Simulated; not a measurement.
## Na3Sc (built on the sites of a database entry of LuTl3): heat capacity C_V against temperature, fitted and tested on a withheld row

System: Na3Sc (built on the sites of a database entry of LuTl3), 1 Sc and 3 Na in the cell, space group Pm-3m. Cell as run: a = 4.978, b = 4.978, c = 4.978 Å, angles 90.0, 90.0, 90.0°, 4 atoms. From the study “Lattice dynamics of Na3Sc (built on the sites of a database entry of LuTl3)”.

Method: DFT PBEsol, scalar-relativistic, plane waves, PAW. Settings shared by all rows: cutoff 420 eV, 8×8×8 k-mesh, 2×2×2 q-mesh, Methfessel-Paxton occupations, smearing width 0.15 eV. The program's warnings: eigensolver not converged. A phonon run warned that its eigensolver left some bands unconverged in a pass. The starting cell was built on a prototype and not taken from a measurement, so the phase need not exist. These are harmonic frequencies at zero temperature: anharmonic shifts, linewidths and thermal expansion are left out.

Harmonic thermodynamic functions per atom, from the density of states. Interpolated from a 2×2×2 q mesh.

Computed values, one withheld:

```csv
temperature (K),heat capacity C_V (J/mol-atom/K)
0,0.00
50,11.68
100,19.84
200,23.48
300,?
400,24.56
500,24.70
600,24.77
700,24.82
800,24.84
900,24.86
1000,24.88
```

What heat capacity C_V should the row at temperature = 300 K hold? Fit a suitable law to the other rows.

**Law.** At high temperature the harmonic heat capacity approaches 3R as C_V = 3R (1 − Θ²/20T² + b/T⁴), a parabola in 1/T², with Θ the second-moment Debye temperature. Only rows above 0.85 × 3R are used. In symbols, C_V = c0 + c1 w + c2 w², w = 10⁴/T², with heat capacity C_V in J/mol-atom/K.

**Fit.** Least squares on 8 rows gives c0 = 24.9387, c1 = -6.0839 and c2 = 0.99594.

```csv
temperature (K),w,computed,fit,computed − fit
200,0.25,23.48,23.480,0.000
400,0.0625,24.56,24.562,-0.002
500,0.04,24.70,24.697,0.003
600,0.027778,24.77,24.770,0.000
700,0.020408,24.82,24.815,0.005
800,0.015625,24.84,24.844,-0.004
900,0.012346,24.86,24.864,-0.004
1000,0.01,24.88,24.878,0.002
```

The intercept, 24.94, stands against 3R = 24.94 J/(mol K). From the linear term, Θ = √(−20 × 10⁴ c1 / c0) = 221 K.

**Prediction.** At temperature = 300 K, w = 0.11111, so the law predicts 24.275 J/mol-atom/K. The computed value is 24.27 J/mol-atom/K, within one unit of its last digit of the prediction. The row lies between fitted rows, so this is an interpolation. The miss is of the size of the rounding of the printed values.

Run time: 97 s on 8 threads of Arm Neoverse V1, shared host (DFPT phonons, PBEsol, Na3Sc, 4 atoms, k-mesh 8×8×8, cutoff 420 eV, q-mesh 2×2×2).

[Logs are printed without paths, hosts, clocks, repeated set-up lines and the standing remarks that a program may print on its own settings, such as how far it seeks lower states.]

[Hosts, paths, dates, database ids (printed as entryN), source tags and the programs' standing remarks are cut or masked in the printed files.]
